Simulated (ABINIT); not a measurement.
### MgInCl3 (Pm-3m): third-order response

The structure is cubic, space group Pm-3m (No. 221). Conventional cell: a = 4.834 Å, b = 4.834 Å, c = 4.834 Å, α = 90.00°, β = 90.00°, γ = 90.00°. Nearest to In lie 12 Cl at 3.42 Å. Nearest to Mg lie 6 Cl at 2.42 Å. Nearest to Cl lie 2 Mg at 2.42 Å. Farther neighbours and most contacts between anions are not listed.

* method: DFT LDA, scalar-relativistic, plane waves, HGH norm-conserving pseudopotentials
* program: ABINIT 10.8.3
* settings of one run: cutoff 30 Ha, 4×4×4 k-mesh, nonlocal form Legendre, fixed occupations, q point (0, 0, 0), field response on, Raman on, tolvrs 1.00e-10
* notes: The structure was built from a prototype and need not be the compound’s stable phase. The program’s warnings: Pseudopotential file pspxc: 1, not equal TO input ixc: 7 
 and input ival=0 not equal disk file ival=13
. The base run prints -0.78 GPa, mostly the error of a finite basis; the relaxation, with a smoothed and higher cutoff, had brought the cell to rest. These are harmonic frequencies at zero temperature: anharmonic shifts and linewidths and thermal expansion are left out. The HGH files keep few electrons and have no core correction, which is cheap but rough for In and Mg.
* space group after relaxation: Pm-3m
* volume per atom: 22.6 Å³
* highest optical zone-centre mode (no LO-TO term): 309.6 cm⁻¹
* lowest optical zone-centre mode: -27.9 cm⁻¹
* highest mode moved by the LO-TO term: 349.4 cm⁻¹
* mean high-frequency dielectric constant: 4.43
* largest Born charge in size (third of the trace): 2.27 e
* imaginary optical modes at the zone centre (no q mesh in this session): yes

No mode is Raman active in this structure. At the LDA level the optical modes of MgInCl3 (Pm-3m) at the zone centre (no LO-TO term) run from 28i to 310 cm⁻¹, so the structure is a saddle point, with 3 modes beyond 10i cm⁻¹ there.

Measured cost of this study's runs, whether or not they are used above (ABINIT, LDA, MgInCl3, 5 atoms, k-mesh 4×4×4), on shared hosts:

| run | cutoff | hardware | runs | wall time |
| --- | --- | --- | --- | --- |
| single point | 30 Ha | 4 MPI ranks of Arm Neoverse V2 | 2 | 3.2 to 8.2 s each |
| relax cell and atoms | 31 Ha | 4 MPI ranks of Arm Neoverse V2 | 1 | 64 s |
| relax cell and atoms | 38 Ha | 4 MPI ranks of Arm Neoverse V2 | 1 | 33 s |
| non-self-consistent bands | 30 Ha | 4 MPI ranks of Arm Neoverse V2 | 1 | 4.9 s |
| zone-centre linear response | 30 Ha | 4 MPI ranks of Arm Neoverse V2 | 1 | 2.5 min |
| zone-centre analysis | 30 Ha | 1 thread of Arm Neoverse V2 | 1 | 1.2 s |

Each time is that of one step. Some steps read the files of earlier runs, which need not all be listed here.

[Hosts, paths, dates, database ids (printed as entryN), source tags and the programs' standing remarks are cut or masked in the printed files.]
